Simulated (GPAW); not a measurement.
O vacancy in ZnO (monolayer) has these Zn sites:
A. atom 1: 2 O at 1.96 Å (bent, 109°), then 2 Zn at 2.86 Å and 2 Zn at 3.35 Å
B. atom 2: 3 O at 1.94 Å (trigonal planar), then 3 Zn at 3.24 Å and 3 Zn at 3.51 Å

Their Zn K edges were computed (GPAW, PBE, excited-electron core hole (neutral cell), 13-atom cell with 8.7 Å between holes, 3×3×1 k points, dipole transitions, Gaussian full width 1.67 eV up to 4 eV, rising linearly to 3.5 eV at 25 eV) and are given in random order.

On one photon-energy scale, from the lowest onset; each scaled to a mean of 1 over its first 20 eV.

```
E (eV)  spectrum 1  spectrum 2
  -2.0        0.00        0.00
  -1.0        0.00        0.02
   0.0        0.03        0.22
   1.0        0.24        0.93
   2.0        1.13        0.91
   3.0        1.31        0.82
   4.0        0.71        1.19
   5.0        0.69        1.04
   6.0        1.04        1.06
   7.0        1.34        1.03
   8.0        1.14        0.95
   9.0        1.10        0.91
  10.0        1.41        1.24
  11.0        1.58        1.65
  12.0        1.33        1.62
  13.0        0.94        1.19
  14.0        0.76        0.84
  15.0        0.75        0.72
  16.0        0.83        0.76
  17.0        0.97        0.82
  18.0        1.06        0.80
  19.0        1.04        0.79
  20.0        1.01        0.83
  21.0        1.03        0.89
  22.0        1.05        0.94
```

Q: Which spectrum belongs to which site?

Spectrum 1 is B (onset at +0.00 eV, maxima 2.6 eV (1.46), 7.0 eV (1.34) and 11.0 eV (1.58) above its own zero). Spectrum 2 is A (onset at +0.15 eV, maxima 1.4 eV (1.09), 3.8 eV (1.20) and 11.4 eV (1.71) above its own zero).

Measured cost of this study's runs, whether or not they are used above (GPAW, PBE, spin-polarised, Zn7O6, 13 atoms, cutoff 450 eV), all on 4 MPI ranks of Arm Neoverse V2, shared host:

| run | k-mesh | spectrum's k-mesh | empty bands | core hole | runs | wall time |
| --- | --- | --- | --- | --- | --- | --- |
| relaxation | 2×2×1 | – | – | – | 1 | 15 min |
| SCF | 4×4×1 | – | – | – | 1 | 3.3 min |
| SCF | 2×2×1 | – | – | – | 1 | 87 s |
| core-level spectrum | 2×2×1 | 3×3×1 | 191 | XCH | 2 | 10 min each |

[Banner, clock and machine lines of the logs are left out without a mark of their own.]

[Logs are printed without paths, hosts, clocks, repeated set-up lines and the standing remarks that a program may print on its own settings, such as how far it seeks lower states.]

[Hosts, paths, dates, database ids (printed as entryN), source tags and the programs' standing remarks are cut or masked in the printed files.]

[Lists of maxima count a maximum above −3 eV only where it reaches 4 % of the highest in the window and stands out from its surroundings by 2 % of it (1.5 % where it reaches 55 %); shoulders and weaker maxima are passed over, and of the rest the first, up to two pre-edge ones and the few strongest are named.]
